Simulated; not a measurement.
# TaC/SiC/TaN: conductance against the thickness of the layer, part 3 of 6

How fast does the current through TaC/SiC/TaN fall with each added layer? The lower electrode is TaC rock salt(111), the upper one TaN rock salt(111); the barrier is SiC wurtzite(0001) (whole bilayers). In the first transport cell, after relaxation, the nearest pair of electrode and barrier is C–C at 2.93 Å, at a slant, too long for a bond, at the lower face and Ta–C at 2.67 Å, along the normal, at the upper one. A gap without bonds adds to the barrier. All share a net of side 3.09 Å, which strains the lower electrode by -2.5 %, the upper one by -1.1 % and the barrier by +0.0 %, against typed lattice constants near PBE's. The first steps treat the bulk electrodes alone.

PBE DFT, plane waves, PAW files (the session's first sound run).

So far. Step 4 (Relaxation): The largest force component on a free atom ends at 0.038 eV/Å. At one or more of this run's solves the program warned of density in the dipole ramp over its bound, where dipole, forces and levels can be off.

**5. Transmission over a wide range of energy**

This step: PBE DFT, plane waves, PAW files; ballistic transmission by layer matching between semi-infinite leads.

System of this step: TaC/SiC/TaN. The cell holds 38 atoms: 12 C, 15 Ta, 4 Si and 7 N. Its edges and angles: a = 3.090 Å, b = 3.090 Å, c = 62.638 Å, α = 90.0°, β = 90.0°, γ = 120.0°. Regions: left electrode, 15 atoms (8 C and 7 Ta); barrier, 8 atoms (4 C and 4 Si); right electrode, 15 atoms (8 Ta and 7 N). Vacuum lies along c.

The relaxed core is set between ideal electrode layers (this cell holds 8 atomic planes between the electrodes; where that differs from the relaxed slab, whole periods were copied in or cut out without a new relaxation), which the solver continues as semi-infinite leads. A wide energy window on a coarse mesh (12×12) shows where the Fermi level lies against the barrier's bands; the projected density of states shows how far the metals' states reach in.

The input, input.yaml:

```yaml
crystal:
  lattice:
    - [3.09, 0.0, 0.0]
    - [-1.545, 2.6760184977, 0.0]
    - [0.0, 0.0, 62.6383152884]
  atoms:
    - { symbol: C, position: [0.66666667, 0.33333333, 0.1117526863] }
    - { symbol: Ta, position: [0.0, 0.0, 0.1327394078] }
    - { symbol: C, position: [0.33333333, 0.66666667, 0.1537261294] }
    - { symbol: Ta, position: [0.66666667, 0.33333333, 0.1747128509] }
    - { symbol: C, position: [0.0, 0.0, 0.1956995724] }
    - { symbol: Ta, position: [0.33333333, 0.66666667, 0.2166862939] }
    - { symbol: C, position: [0.66666667, 0.33333333, 0.2376730155] }
    - { symbol: Ta, position: [0.0, 0.0, 0.258659737] }
    - { symbol: C, position: [0.33333333, 0.66666667, 0.2796464585] }
    - { symbol: Ta, position: [0.66666667, 0.33333333, 0.30063318] }
    - { symbol: C, position: [0.0, 0.0, 0.3216199016] }
    - { symbol: Ta, position: [0.33333333, 0.66666667, 0.3426066231] }
    - { symbol: C, position: [0.66666667, 0.33333333, 0.3635933446] }
    - { symbol: Ta, position: [0.0, 0.0, 0.3845800661] }
    - { symbol: C, position: [0.33333333, 0.66666667, 0.4016418776] }
    - { symbol: C, position: [0.66666667, 0.33333333, 0.4386865089] }
    - { symbol: Si, position: [0.0, 0.0, 0.4440242041] }
    - { symbol: C, position: [0.0, 0.0, 0.4763275019] }
    - { symbol: Si, position: [0.66666667, 0.33333333, 0.484895824] }
    - { symbol: C, position: [0.66666667, 0.33333333, 0.5163824864] }
    - { symbol: Si, position: [0.0, 0.0, 0.5253748467] }
    - { symbol: C, position: [0.0, 0.0, 0.5567446292] }
    - { symbol: Si, position: [0.66666667, 0.33333333, 0.5662283936] }
    - { symbol: Ta, position: [0.0, 0.0, 0.5993258004] }
    - { symbol: "N", position: [0.33333333, 0.66666667, 0.6198581866] }
    - { symbol: Ta, position: [0.66666667, 0.33333333, 0.640503504] }
    - { symbol: "N", position: [0.0, 0.0, 0.6611488215] }
    - { symbol: Ta, position: [0.33333333, 0.66666667, 0.681794139] }
    - { symbol: "N", position: [0.66666667, 0.33333333, 0.7024394564] }
    - { symbol: Ta, position: [0.0, 0.0, 0.7230847739] }
    - { symbol: "N", position: [0.33333333, 0.66666667, 0.7437300914] }
    - { symbol: Ta, position: [0.66666667, 0.33333333, 0.7643754089] }
    - { symbol: "N", position: [0.0, 0.0, 0.7850207263] }
    - { symbol: Ta, position: [0.33333333, 0.66666667, 0.8056660438] }
    - { symbol: "N", position: [0.66666667, 0.33333333, 0.8263113613] }
    - { symbol: Ta, position: [0.0, 0.0, 0.8469566787] }
    - { symbol: "N", position: [0.33333333, 0.66666667, 0.8676019962] }
    - { symbol: Ta, position: [0.66666667, 0.33333333, 0.8882473137] }
kpoints:
  mp_grid: { grid: [12, 12, 1] }
scf:
  occupations: { method: fermi_dirac, width: 0.1 }
  max_iter: 150
hamiltonian:
  xc: pbe
output:
  transmission:
    kmesh: [12, 12]
    e_range: [-2, 3]
    de: 0.1
    leads: [[6, 8], [30, 32]]
  dos: { projected: true, e_range: [-6, 5], de: 0.05 }
  write_potential: true
  write_density: true
  volumetric_format: npy
  elf: true
```

On the command line:

```console
$ dft run input.yaml --threads 4 --pin off --max-ram 10240MiB --backend cpu --events-out ev --progress --plain --runs-dir out
```

Numbers of over 12 decimals in the logs are rounded to 6 here.

Output:

```text
[...]
Crystal: 38 atoms, lattice volume = 517.950 Å³
Basis set: ecut = 420 eV, 10073 PW (Γ)
Bands: 185, of which v1, the nominal top of the filled ones, is band 147 counted from 1 (146 counted from 0)
Symmetry: 6 space group operations
[...]
k-points: 19 of 144 (time reversal used)
[...]
SCF iter   1: F=—  HF=-157238.777827 eV  |F-HF|=—  |Δ(HF+E_count)|=         —  Δρ=1.72e-2  dr2=8.49e1  ethr=1.77e-3  ⟨swp⟩=7.8  Hψ=17351  notcnv=0  defer=9
[...]
SCF iter  10: F=-157237.941481 eV  HF=-157237.941481 eV  |F-HF|=4.07e-8  |Δ(HF+E_count)|=   1.15e-8  Δρ=1.78e-6  dr2=4.99e-8  ethr=3.40e-11  ⟨swp⟩=14.7  Hψ=11541  notcnv=0
SCF 1 converged in 10 iterations: F = -157237.941481 eV  dr2 = 4.99e-8
[...]
transmission: 117 of 1159 steps passed
transmission: 235 of 1159 steps passed
[...]
transmission: 1159 of 1159 steps passed
WARN: The output density's exchange-correlation potential varies sharply where the density is thin. Do not read a vacuum level from v_tot or v_xc, or from such a field of the output density. On a cell that repeats whose density bears no net charge and no dipole along the vacuum's axis use v_es (v_loc + v_h of the components); under efield.dipole_correction with no amplitude use v_es + v_field, which holds any externa [...]
SCF converged after 10 iterations
Free energy (F): -157237.941481 eV
[...]
Internal energy: -157237.436262 eV  (E = F + TS)
E sigma→0 (E₀):  -157237.688872 eV
Entropy (-TS):   -0.505219 eV (-13.295 meV/atom)
Fermi energy:    13.406294 eV
[...]
--- Band table (eV; the first three rows and the last of 19) ---
  k-point 0: bands = [... 143 lower, 12.6468, 12.8832, 13.0334, 13.0334, 13.1438, 13.1438, 13.1447, 13.2578, ... 34 higher]
  k-point 1: bands = [... 143 lower, 12.6156, 12.6259, 12.7386, 12.7896, 12.9760, 13.2047, 13.2173, 13.3011, ... 34 higher]
  k-point 2: bands = [... 143 lower, 12.7287, 12.7954, 12.8060, 13.0048, 13.0851, 13.2231, 13.3024, 13.4223, ... 34 higher]
  k-point 18: bands = [... 143 lower, 13.1615, 13.2636, 13.5124, 13.6429, 13.9620, 13.9647, 14.2246, 14.4460, ... 34 higher]
--- Transmission ---
  basis      : 73 plane waves across, 61 finite elements along
  points     : 19, standing for a mesh of 12 x 12
  energies   : 51 from -2.000000 to 3.000000 eV about the Fermi level, 0.100000 eV apart; the leads are filled to 0.000000 eV, and channels, transmission and decay are at 0.000000 eV
  crystal 0  : Ta1C1, at the sites [6, 8], period 2.6291 Å, over 18.40 Å; its Hamiltonian steps by up to 75.3 meV: too much for a lead, lay more layers or, if its atoms are ordered, name the step of that order
    offset         : up to 0.0000 Å between an atom of the period and one for which it stands
    channels       : 1.250000e0 a spin
    conductance    : none, the energies end too early or step too widely for 300 K: set another output.transmission.e_range or a lower de, or, where they end at an eighth of basis.ecutwfc, a higher one
    slowest decay  : 0.3112 /Å at (0.3333, 0.3333)
  crystal 1  : Ta1N1, at the sites [30, 32], period 2.5864 Å, over 19.40 Å; its Hamiltonian steps by up to 14.3 meV
[...]
channels       : 1.791667e0 a spin
[...]
slowest decay  : 0.0325 /Å at (0.3333, 0.3333)
  junction   : crystal 0 to crystal 1, 16.07 to 45.16 Å
    transmission   : 1.396372e-1 a spin
[...]
```

It took 2.9 min on 4 threads of Arm Neoverse V1, shared host; peak memory 3.3 GiB; 11 min of CPU time.

This step gave:

```yaml
free_energy: -157237.9415 eV
fermi_energy: 13.41 eV
level_to_which_the_leads_are_filled: 0 eV from the Fermi level
transmission_at_the_fermi_level_a_spin_zone_mean: 0.1396
channels_of_the_lower_lead: 1.25
channels_of_the_upper_lead: 1.792
potential_step_in_the_lower_lead: 75.3 meV
potential_step_in_the_upper_lead: 14.3 meV
```

One spin. The transmission, zone mean by energy, zero at the Fermi level:

| energy (eV) | transmission, zone mean |
| --- | --- |
| -2.00 | 0.0271 |
| -1.80 | 0.0107 |
| -1.70 | 0.0102 |
| -1.50 | 0.0216 |
| -1.30 | 0.00929 |
| -1.20 | 0.0407 |
| -1.10 | 0.0288 |
| -1.00 | 0.0127 |
| -0.80 | 0.0111 |
| -0.60 | 0.0292 |
| -0.40 | 0.0357 |
| -0.30 | 0.0359 |
| -0.20 | 0.120 |
| -0.10 | 0.0674 |
| 0.00 | 0.140 |
| 0.10 | 0.144 |
| 0.20 | 0.161 |
| 0.30 | 0.172 |
| 0.40 | 0.0680 |
| 0.60 | 0.0406 |
| 0.80 | 0.0386 |
| 0.90 | 0.0321 |
| 1.10 | 0.0247 |
| 1.30 | 0.0178 |
| 1.40 | 0.0150 |
| 1.50 | 0.0333 |
| 1.60 | 0.0145 |
| 1.80 | 0.0167 |
| 2.00 | 0.0102 |
| 2.10 | 0.0103 |
| 2.30 | 0.00410 |
| 2.50 | 0.00445 |
| 2.70 | 0.00694 |
| 2.80 | 0.0228 |
| 2.90 | 0.0788 |
| 3.00 | 0.0248 |

One spin. Open channels, zone mean against energy, zero at the Fermi level:

| energy (eV) | lower lead | upper lead |
| --- | --- | --- |
| -2.00 | 0.333 | 1.03 |
| -1.90 | 0.396 | 1.17 |
| -1.70 | 0.514 | 1.21 |
| -1.60 | 0.576 | 1.33 |
| -1.50 | 0.576 | 1.33 |
| -1.30 | 0.618 | 1.29 |
| -1.20 | 0.826 | 1.33 |
| -1.10 | 0.812 | 1.46 |
| -0.90 | 0.938 | 1.54 |
| -0.80 | 0.938 | 1.54 |
| -0.60 | 0.972 | 1.62 |
| -0.50 | 0.972 | 1.75 |
| -0.40 | 1.06 | 1.83 |
| -0.20 | 1.12 | 1.79 |
| -0.10 | 1.21 | 1.88 |
| 0.00 | 1.25 | 1.79 |
| 0.20 | 1.38 | 1.93 |
| 0.30 | 1.29 | 1.81 |
| 0.40 | 1.29 | 1.81 |
| 0.60 | 1.42 | 1.93 |
| 0.70 | 1.42 | 2.10 |
| 0.80 | 1.47 | 2.22 |
| 1.00 | 1.72 | 2.10 |
| 1.10 | 1.76 | 2.39 |
| 1.20 | 1.85 | 2.60 |
| 1.40 | 1.85 | 2.56 |
| 1.50 | 1.47 | 2.69 |
| 1.60 | 1.60 | 2.67 |
| 1.80 | 1.76 | 2.69 |
| 1.90 | 1.97 | 2.40 |
| 2.10 | 2.06 | 2.52 |
| 2.20 | 2.26 | 2.48 |
| 2.30 | 2.31 | 2.46 |
| 2.50 | 2.16 | 2.17 |
| 2.60 | 2.19 | 2.21 |
| 2.70 | 1.92 | 2.12 |
| 2.90 | 1.79 | 2 |
| 3.00 | 1.75 | 1.96 |

Transmission over k1 and k2. At 0.0000 eV from the Fermi level; zeros and values more than six decades under the largest are shown at that floor.

log10 of the mean of each cell; the least values stand at a floor. Values, 12 rows by 12 columns:
```
-1.3 -1.4 -0.9 -0.7 -0.7 -0.9 -1.4 -1.3 -2.1 -3.2 -3.2 -2.1
-0.8 -0.9 -1.5 -0.9 -3.2 -0.9 -1.5 -0.9 -0.8 -3.2 -6.0 -3.2
-0.9 -0.7 -0.9 -1.7 -3.5 -3.5 -1.7 -0.9 -0.7 -0.9 -3.2 -3.2
-0.8 -0.7 -3.2 -3.5 -0.9 -0.2 -0.9 -3.5 -3.2 -0.7 -0.8 -2.1
-1.3 -0.9 -0.9 -3.5 -0.2  0.0  0.0 -0.2 -3.5 -0.9 -0.9 -1.3
-1.4 -1.4 -1.5 -1.7 -0.9  0.0 -0.2  0.0 -0.9 -1.7 -1.5 -1.4
-1.3 -1.3 -0.9 -0.9 -3.5 -0.2  0.0  0.0 -0.2 -3.5 -0.9 -0.9
-0.8 -2.1 -0.8 -0.7 -3.2 -3.5 -0.9 -0.2 -0.9 -3.5 -3.2 -0.7
-0.9 -3.2 -3.2 -0.9 -0.7 -0.9 -1.7 -3.5 -3.5 -1.7 -0.9 -0.7
-0.8 -3.2 -6.0 -3.2 -0.8 -0.9 -1.5 -0.9 -3.2 -0.9 -1.5 -0.9
-1.3 -2.1 -3.2 -3.2 -2.1 -1.3 -1.4 -0.9 -0.7 -0.7 -0.9 -1.4
-1.4 -1.3 -0.8 -0.9 -0.8 -1.3 -1.4 -1.3 -0.8 -0.9 -0.8 -1.3
```
Columns: k1 (b1) from -0.5 to 0.417; rows upwards: k2 (b2) from -0.5 to 0.417.

Open channels of the lower lead over k1 and k2. At 0.0000 eV from the Fermi level.

Values, 12 rows by 12 columns:
```
1.00 1.00 1.00 2.00 2.00 1.00 1.00 1.00 1.00 1.00 1.00 1.00
1.00 1.00 1.00 1.00 1.00 1.00 1.00 1.00 1.00 1.00 0.00 1.00
2.00 2.00 1.00 1.00 1.00 1.00 1.00 1.00 2.00 2.00 1.00 1.00
1.00 2.00 1.00 1.00 2.00 2.00 2.00 1.00 1.00 2.00 1.00 1.00
1.00 1.00 1.00 1.00 2.00 2.00 2.00 2.00 1.00 1.00 1.00 1.00
1.00 1.00 1.00 1.00 2.00 2.00 3.00 2.00 2.00 1.00 1.00 1.00
1.00 1.00 1.00 1.00 1.00 2.00 2.00 2.00 2.00 1.00 1.00 1.00
1.00 1.00 1.00 2.00 1.00 1.00 2.00 2.00 2.00 1.00 1.00 2.00
2.00 1.00 1.00 2.00 2.00 1.00 1.00 1.00 1.00 1.00 1.00 2.00
1.00 1.00 0.00 1.00 1.00 1.00 1.00 1.00 1.00 1.00 1.00 1.00
1.00 1.00 1.00 1.00 1.00 1.00 1.00 1.00 2.00 2.00 1.00 1.00
1.00 1.00 1.00 2.00 1.00 1.00 1.00 1.00 1.00 2.00 1.00 1.00
```
Columns: k1 (b1) from -0.5 to 0.417; rows upwards: k2 (b2) from -0.5 to 0.417.

Open channels of the upper lead over k1 and k2. At 0.0000 eV from the Fermi level.

Ten even steps from '0' (0.00) to '9' (3.00):
```
336666333333
363636363303
666999966633
363999993633
366999999663
333999999933
336699999966
333639999936
633666999966
330336363636
333333366663
333633333633
```
Columns: k1 (b1) from -0.5 to 0.417; rows upwards: k2 (b2) from -0.5 to 0.417.

Projected DOS an atom over height of the atomic layer and energy from the Fermi level. Layers: C Ta C Ta C Ta C Ta C Ta C Ta C Ta C SiC C Si C Si C Si Ta N Ta N Ta N Ta N Ta N Ta N Ta N Ta; projections on atoms miss part of the total, and the computed bands can run out at the top of the range; a column is the mean of 3 neighbouring layers, the last of those left over.

Ten even steps from '0' (0.03 states/eV) to '9' (1.88 states/eV), each cell a mean:
```
2423100253537
2323100364647
1213100353539
1212000352438
1212000232325
1212100121214
2111110131214
3111200121218
3111400121218
1011400011106
3100200011106
1000010010103
1010021110103
2000132100002
2101222100001
1111223200000
2222222100000
4334523100000
3657322000000
2797212100000
1332111112121
1111112223231
```
Columns: height of the atomic layer (Å) from 8.31 to 55.6 (not evenly spaced); rows upwards: energy from the Fermi level (eV) from -6 to 2.75.

Valence density in the ca plane at fractional y = 0.000, with atoms of Ta and C and Si and N within 0.2 Å of it. It is the smooth field of the valence electrons, not physical close to the nuclei.

Values in e/Å³, 5 rows by 16 columns, each cell a mean:
```
0.0 0.0 0.0 0.0 0.0 0.0 0.1 1.0 3.7 0.7 0.2 0.6 1.4 0.4 0.2 1.3
0.0 0.0 0.0 0.0 0.0 0.0 0.1 0.4 0.7 0.4 0.4 0.5 0.5 0.5 0.4 0.5
0.0 0.0 0.0 0.0 0.0 0.0 0.2 0.4 0.3 0.5 0.6 0.6 0.3 0.7 0.6 0.4
0.0 0.0 0.0 0.0 0.0 0.0 0.1 0.5 1.5 0.4 0.3 0.5 0.7 0.4 0.3 0.6
0.0 0.0 0.0 0.0 0.0 0.0 0.1 1.2 4.1 0.8 0.2 0.7 1.6 0.4 0.2 1.7
```
Columns run along c (16.0 Å, from fractional 0.00 to 0.26 of the cell), rows up along a (3.1 Å). Atoms in or near the plane, at fractional coordinates: Ta at (0.13, 0.00), C at (0.20, 0.00).

ELF in the ca plane at fractional y = 0.000, with atoms of Ta and C and Si and N within 0.2 Å of it. It is the smooth field of the valence electrons, not physical close to the nuclei.

Ten even steps from '0' (0.00) to '9' (0.78), each cell a mean:
```
00000000000000000122386585122248955985222148
00000000000000001355347862343224899852234425
00000000000000013688732224773222366422236752
00000000000000014799974347973343133224337985
00000000000000014799853236873232244223336874
00000000000000002577434533563222688632135633
00000000000000001233268883232236988973223237
00000000000000000121384276122258922895322158
```
Columns run along c (16.0 Å, from fractional 0.00 to 0.26 of the cell), rows up along a (3.1 Å). Atoms in or near the plane, at fractional coordinates: Ta at (0.13, 0.00), C at (0.20, 0.00).

Electrostatic potential energy in the ca plane at fractional y = 0.000, with atoms of Ta and C and Si and N within 0.2 Å of it. With pseudopotentials it is smooth inside the atoms' cores, unlike the true potential.

Ten even steps from '0' (-41 eV) to '9' (20 eV), each cell a mean:
```
99999999999999999998620014788888500488888851
99999999999999999999753246888888766788888874
99999999999999999999887678887667888876678887
99999999999999999998888888887556788765578888
99999999999999999999888888887656788765678888
99999999999999999999875567888777888877788876
99999999999999999999740025888888733688888862
99999999999999999998610004789888400388888750
```
Columns run along c (16.0 Å, from fractional 0.00 to 0.26 of the cell; values clipped at the 3rd and 97th percentile), rows up along a (3.1 Å). Atoms in or near the plane, at fractional coordinates: Ta at (0.13, 0.00), C at (0.20, 0.00).

At the Fermi level the transmission is 0.14, as a zone mean for one spin on this coarse mesh. At the Fermi level the layers of this cell's barrier hold from 0.026 to 0.42 states an eV and atom. In the worse lead the potential repeats within 75 meV, which the program flags as too much for a lead, so G carries that doubt.

(Part 3 of 6 ends here.)

[Logs are printed without paths, hosts, clocks, repeated set-up lines and the standing remarks that a program may print on its own settings, such as how far it seeks lower states.]

[Hosts, paths, dates, database ids (printed as entryN), source tags and the programs' standing remarks are cut or masked in the printed files.]
